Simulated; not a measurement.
# Simulated STM of Y2CO2 MXene, 3 layers, AB, part 3 of 3

Wanted: filled- and empty-state images of Y2CO2 MXene, 3 layers, AB.

Plane-wave DFT, LDA, built-in PAW (the session's first sound run).

So far. Step 2 (Relaxing the slab): The lattice constant a goes from 3.478 to 3.474 Å.

**3. Band densities for the images (continued)**

Level of this step: plane-wave DFT, LDA, built-in PAW; Tersoff-Hamann images.

Density over a1 and a2. Constant height 5 Å over the top atom, sample bias -1.5 V.

Ten even steps from '_' (6.18 × 1e-8 e/Å³) to '@' (8.03 × 1e-8 e/Å³):
```
________....::----============----::....________
______....::::--------==--------::::....________
____......::::::------------::::::......________
........::::::::::------::::::::::..............
....::::::::::::::::::::::::::::::::............
::::::::::::::::::::::::::::::::::::::::::::::::
------::::::::::::::::::::::::------------------
--------::::::::::::::::::--------==============
====------::::::::::::------======++++++++++++==
====------::::::::::------====++++**********++++
++====----::::::::----====++++****########****++
++==----::::::::::----==++****####%%%%%%####****
++==----::::::::----==++****##%%%%%%%%%%%%##****
====--::::::::::--====++**##%%%%@@@@@@%%%%##**++
==----::::::::----==++**##%%%%@@@@@@@@%%%%##**++
----::::::::::----==++**##%%@@@@@@@@@@%%##**++==
--::::....::::--==++**##%%%%@@@@@@@@%%%%##**++==
::..........::--==++**##%%%%@@@@@@%%%%##**++==--
............::--==++**##%%%%%%%%%%%%##**++==--::
..______....::--==++**####%%%%%%####**++==--::..
________....::--==++****########****++==--::....
________....::--==++++**********++++==--::....__
________....::--====++++****++++====--::....____
________....::----====++++++====----::....______
```
Columns: a1 from 0 to 0.958; rows upwards: a2 from 0 to 0.958.

Table of local density of states 4 A over the top atom by energy, zero at the Fermi level; values in e/(Å³ eV):

```tsv
energy (eV)	mean over the cell	over O (atom 15)	over Y (atom 14)
-2.90	1.1e-6	1.2e-6	9.6e-7
-2.70	2.9e-6	3.3e-6	2.6e-6
-2.30	2.0e-6	2.8e-6	1.7e-6
-2.10	1.5e-6	2.4e-6	1.4e-6
-1.70	6.5e-8	1.3e-7	6.5e-8
-1.50	0	0	0
-1.30	3.6e-7	7.4e-7	2.7e-7
-0.90	7.7e-7	1.1e-6	7.1e-7
-0.70	4.4e-7	5.5e-7	4.2e-7
-0.50	4.9e-7	6.4e-7	4.3e-7
-0.10	1.6e-6	1.8e-6	1.5e-6
0.10	1.7e-6	2.0e-6	1.5e-6
0.50	1.3e-7	1.4e-7	1.4e-7
0.70	1.1e-7	1.1e-7	1.2e-7
0.90	5.5e-8	5.5e-8	5.8e-8
1.30	0	0	0
1.50	0	0	0
1.70	0	0	0
2.10	0	0	0
2.30	0	0	0
2.70	0	0	0
2.90	0	0	0
```

States from 0 to 1.5 eV. Planar mean of the window's density against height over the top atom:

```tsv
height over the top atom (Å)	planar mean of the window's density (e/Å³)
1.50	2.6e-4
1.75	1.4e-4
2.00	7.1e-5
2.25	3.8e-5
2.50	2.0e-5
2.75	1.1e-5
3.00	5.6e-6
3.25	3.0e-6
3.50	1.6e-6
3.75	8.3e-7
4.00	4.4e-7
4.25	2.3e-7
4.50	1.2e-7
4.75	6.5e-8
5.00	3.4e-8
5.25	1.8e-8
5.50	9.5e-9
5.75	5.0e-9
6.00	2.7e-9
6.25	1.4e-9
6.50	7.5e-10
6.75	4.0e-10
```

Projected DOS per atom over height of the atomic layer and energy from the Fermi level. Layers: O Y C Y O O Y C Y O O Y C Y O from below.

Ten even steps from '_' (0.00 states/eV) to '@' (3.74 states/eV), each cell a mean:
```
______________________________
______________________________
______________________________
______________________________
______________________________
______________________________
______________________________
____..________..________..____
____::________::________::____
____##________##________##____
____**________**________**____
____::________::________::____
..__--__....__--__....__--__..
______________________________
==______====______++++______--
@@::..::@@@@::....%%%%::..::@@
**..__..++**..__..++++..__::**
++::__::****::__::****::__::++
::..__..::::..__..::::..__..::
______________________________
______________________________
______________________________
```
Columns: height of the atomic layer (Å) from 8.5 to 29.3 (not evenly spaced); rows upwards: energy from the Fermi level (eV) from -4.97 to 3.92.

Band density in the ca plane at fractional y = 0.667, with atoms of O and Y and C within 0.2 Å of it.

Ten steps, logarithmic in the rise over the least value, from '0' (0.00 Å⁻³) to '9' (0.28 Å⁻³), each cell a mean:
```
00000000000000000001111246777765322221000122
00000000000000000001111356777765322221001122
00000000000000000011112245677664322221000122
00000000000000000013343224566654333211000111
00000000000000000135777422455543555321000001
00000000000000000136999621344434556421000001
00000000000000000136898522345434555421000001
00000000000000000124555323455543454211000011
00000000000000000012222235666654322211000111
```
Columns run along c (16.0 Å, from fractional 0.02 to 0.45 of the cell), rows up along a (3.5 Å). Atoms in or near the plane, at fractional coordinates: O at (0.23, 0.33), Y at (0.34, 0.33).

Band density in the ca plane at fractional y = 0.667, with atoms of O and Y and C within 0.2 Å of it.

Values in Å⁻³, 5 rows by 16 columns, each cell a mean:
```
0.00 0.00 0.00 0.00 0.00 0.00 0.00 0.00 0.01 0.08 0.11 0.03 0.01 0.01 0.00 0.01
0.00 0.00 0.00 0.00 0.00 0.00 0.00 0.01 0.01 0.06 0.09 0.03 0.01 0.01 0.00 0.01
0.00 0.00 0.00 0.00 0.00 0.00 0.01 0.14 0.08 0.02 0.05 0.03 0.03 0.01 0.00 0.00
0.00 0.00 0.00 0.00 0.00 0.00 0.02 0.28 0.16 0.01 0.04 0.03 0.04 0.01 0.00 0.00
0.00 0.00 0.00 0.00 0.00 0.00 0.00 0.02 0.02 0.04 0.07 0.02 0.01 0.00 0.00 0.00
```
Columns run along c (16.0 Å, from fractional 0.02 to 0.45 of the cell), rows up along a (3.5 Å). Atoms in or near the plane, at fractional coordinates: O at (0.23, 0.33), Y at (0.34, 0.33).

Band density in the ca plane at fractional y = 0.667, with atoms of O and Y and C within 0.2 Å of it.

Ten steps, logarithmic in the rise over the least value, from '0' (0.0 Å⁻³) to '9' (2.4 Å⁻³), each cell a mean:
```
12223221223321001111123344322223221000000000
11222211233321000101223444322233221000000000
12333321222221001221123333322122210000000000
23455432111110013443222233222222110000000000
34667643210000135786422222223332100000000000
35788753210000147998532222223233100000000000
35677753210000147997532222223333100000000000
24566543111100124665322222222322110000000000
22344332122210012332222333321122210000000000
```
Columns run along c (16.0 Å, from fractional 0.48 to 0.90 of the cell), rows up along a (3.5 Å). Atoms in or near the plane, at fractional coordinates: C at (0.51, 0.33), O at (0.65, 0.33), Y at (0.76, 0.33).

By hand: a state at energy E under a flat barrier decays with κ = 0.512 √(barrier in eV) Å⁻¹. For the window at +1 V the mean barrier is 6.00 − (+0.50) = 5.50 eV, so κ = 1.20 Å⁻¹ for states at the zone centre; the fit gives 1.28 Å⁻¹. It is larger, as for states with momentum along the surface, which decay faster.

Over the biases and setpoints the corrugation runs from 0.043 to 0.43 Å.

**4. The same run with other settings**

A run with a changed input: it repeats the earlier run that gave the images with kpoints.mp_grid.grid from [18, 18, 1] to [5, 5, 1]; its output block differs too.

Contents of input.yaml:

```yaml
crystal:
  lattice:
    - [3.4744115009, 0.0, 0.0]
    - [-1.7372057505, 3.008928623, 0.0]
    - [0.0, 0.0, 37.7519880466]
  atoms:
    - { symbol: O, position: [0.3333333333, 0.6666666667, 0.2251537055] }
    - { symbol: "Y", position: [0.6666666667, 0.3333333333, 0.244529138] }
    - { symbol: C, position: [0.0, 0.0, 0.2898588307] }
    - { symbol: "Y", position: [0.3333333333, 0.6666666667, 0.3351113245] }
    - { symbol: O, position: [0.6666666667, 0.3333333333, 0.3545037998] }
    - { symbol: O, position: [0.6666666667, 0.3333333333, 0.4431553075] }
    - { symbol: "Y", position: [0.0, 0.0, 0.4625333254] }
    - { symbol: C, position: [0.3333333333, 0.6666666667, 0.507796359] }
    - { symbol: "Y", position: [0.6666666667, 0.3333333333, 0.5529535206] }
    - { symbol: O, position: [0.0, 0.0, 0.5724455264] }
    - { symbol: O, position: [0.3333333333, 0.6666666667, 0.6455041561] }
    - { symbol: "Y", position: [0.6666666667, 0.3333333333, 0.665001911] }
    - { symbol: C, position: [0.0, 0.0, 0.7101475007] }
    - { symbol: "Y", position: [0.3333333333, 0.6666666667, 0.7554674719] }
    - { symbol: O, position: [0.6666666667, 0.3333333333, 0.7748462945] }
kpoints:
  mp_grid: { grid: [5, 5, 1] }
hamiltonian:
  xc: lda
scf:
  occupations: { method: fermi_dirac, width: 0.05 }
  convergence: { dr2_threshold: 1.0e-09 }
  n_extra_bands: 24
efield:
  axis: 3
  dipole_correction: true
  ramp_position: 0.97
  ramp_width: 0.06
output:
  band_densities: [{ e_range: [-1.5, 0] }, { e_range: [0, 1.5] }]
  write_potential: true
  write_density: true
  volumetric_format: npy
```

Run with:

```bash
$ dft run input.yaml --threads 4 --pin off --max-ram 6144MiB --backend cpu --events-out ev --progress --plain --runs-dir out
```

Numbers of over 12 decimals in the logs are rounded to 6 here.

The log of the run:

```text
[...]
Crystal: 15 atoms, lattice volume = 394.669 Å³
Basis set: ecut = 420 eV, 7657 PW (Γ)
Bands: 81, of which v1, the nominal top of the filled ones, is band 57 counted from 1 (56 counted from 0)
Symmetry: 6 space group operations
[...]
k-points: 5 of 25 (time reversal used)
[...]
SCF iter   1: F=—  HF=-26544.581246 eV  |F-HF|=—  |Δ(HF+E_count)|=         —  Δρ=1.03e-2  dr2=9.05e-1  ethr=1.77e-3  p=-0.000 e·Å  D=-1.67e-4 V/Å  ΔV_dip=0.01 eV  dr2_dipole=5.08e-2  V_vac-E_F(+/−)=5.48/5.47 eV  ⟨swp⟩=7.0  Hψ=1762  notcnv=0  defer=45
[...]
SCF iter  12: F=-26544.432859 eV  HF=-26544.432859 eV  |F-HF|=3.46e-10  |Δ(HF+E_count)|=   4.54e-9  Δρ=2.76e-7  dr2=7.27e-10  ethr=1.00e-12  p=0.000 e·Å  D=5.59e-5 V/Å  ΔV_dip=-0.00 eV  dr2_dipole=3.95e-11  V_vac-E_F(+/−)=6.02/6.02 eV  ⟨swp⟩=15.8  Hψ=1676  notcnv=0
SCF 1 converged in 12 iterations: F = -26544.432859 eV  dr2 = 7.27e-10
[...]
SCF converged after 12 iterations
Free energy (F): -26544.432859 eV
[...]
Internal energy: -26544.333862 eV  (E = F + TS)
E sigma→0 (E₀):  -26544.383361 eV
Entropy (-TS):   -0.098997 eV (-6.600 meV/atom)
Fermi energy:    2.383216 eV
Dipole field:    D = 0.000062 V/Å  (p = 0.000135 e·Å, saw-weighted, corrected)
Work function:   Φ+ = 6.0171 eV   Φ− = 6.0195 eV
[...]
--- Band table (eV; the first three rows and the last of 5) ---
  k-point 0: bands = [... 53 lower, 2.2926, 3.6341, 3.6341, 3.6427, 3.6427, 3.6447, 3.6447, 6.6630, ... 20 higher]
  k-point 1: bands = [... 53 lower, 2.2452, 2.4584, 2.4972, 2.5341, 3.1484, 3.1587, 3.1605, 6.5213, ... 20 higher]
  k-point 2: bands = [... 53 lower, 1.2979, 2.1111, 2.1184, 2.1311, 2.7541, 2.7585, 2.7609, 6.3744, ... 20 higher]
  k-point 4: bands = [... 53 lower, 1.3746, 1.9023, 1.9094, 1.9174, 2.0634, 2.0862, 2.1116, 6.5181, ... 20 higher]
--- Band densities, each state counted as filled ---
  window                                       electrons  max residual (eV)  cut levels
  e_range: [-1.5, 0]                           11.760000             2.3e-6           0
  e_range: [0, 1.5]                             6.240000             3.5e-4           0
```

The job ended after 5.8 s (4 threads of Arm Neoverse V2, shared host; peak memory 0.91 GiB).

```tsv
quantity	this run	earlier run	difference
work function, upper face (eV)	6.017	5.996	0.021
dipole along the normal (e·Å)	1.35e-4	2.61e-4	-1.3e-4
decay constant at -1.5 V (Å⁻¹)	1.415	1.422	-0.0070
corrugation at -1.5 V, setpoint from 3 Å (Å)	0.3654	0.3839	-0.019
decay constant at +1.5 V (Å⁻¹)	1.303	1.278	0.025
corrugation at +1.5 V, setpoint from 3 Å (Å)	0.2878	0.2389	0.049
```

What moves beyond 0.01 in its unit (for the dipole 0.5 % and 5e-5 e·Å, for corrugations under 0.1 Å a tenth of their size): corrugation at +1.5 V, setpoint from 3 Å (+0.049 Å), dipole along the normal (-0.000126 e·Å), decay constant at +1.5 V (+0.0248 Å⁻¹), work function, upper face (+0.0208 eV) and corrugation at -1.5 V, setpoint from 3 Å (-0.0185 Å).

The change shows in the results, which are not taken further.

**5. Results**

```json
{"work function": "6.00 eV", "filled states, sample bias -1 V, setpoint the mean density at 3 Å": "corrugation 0.26 Å, highest over O", "filled states, sample bias -1 V, setpoint the mean density at 5 Å": "corrugation 0.053 Å, highest over O", "filled states, sample bias -1.5 V, setpoint the mean density at 3 Å": "corrugation 0.38 Å, highest over O", "filled states, sample bias -1.5 V, setpoint the mean density at 5 Å": "corrugation 0.094 Å, highest over O", "filled states, sample bias -2.5 V, setpoint the mean density at 3 Å": "corrugation 0.43 Å, highest over O", "filled states, sample bias -2.5 V, setpoint the mean density at 5 Å": "corrugation 0.12 Å, highest over O", "empty states, sample bias +1 V, setpoint the mean density at 3 Å": "corrugation 0.24 Å, highest over O", "empty states, sample bias +1 V, setpoint the mean density at 5 Å": "corrugation 0.043 Å, highest over O", "empty states, sample bias +1.5 V, setpoint the mean density at 3 Å": "corrugation 0.24 Å, highest over O", "empty states, sample bias +1.5 V, setpoint the mean density at 5 Å": "corrugation 0.043 Å, highest over O", "empty states, sample bias +2.5 V, setpoint the mean density at 3 Å": "corrugation 0.24 Å, highest over O", "empty states, sample bias +2.5 V, setpoint the mean density at 5 Å": "corrugation 0.043 Å, highest over O"}
```

**Reading.** The bright spots lie over O in the filled states and over O in the empty states, with corrugations from 0.043 to 0.43 Å. Between 3 and 5 Å the density falls as exp(−2κz) with κ from 1.28 to 1.52 Å⁻¹, so the current drops by a factor of 13 to 21 per ångström. The Tersoff-Hamann model takes an s-wave tip and leaves out forces between tip and sample. The main runs have no spin polarisation; a magnetic state could lie lower and would change these results. Spin-orbit coupling is left out. The MXene's terminations sit over the metal atoms of its far layer; the site over carbon or nitrogen, which some compounds prefer, was not run.

[Logs are printed without paths, hosts, clocks, repeated set-up lines and the standing remarks that a program may print on its own settings, such as how far it seeks lower states.]

[Hosts, paths, dates, database ids (printed as entryN), source tags and the programs' standing remarks are cut or masked in the printed files.]
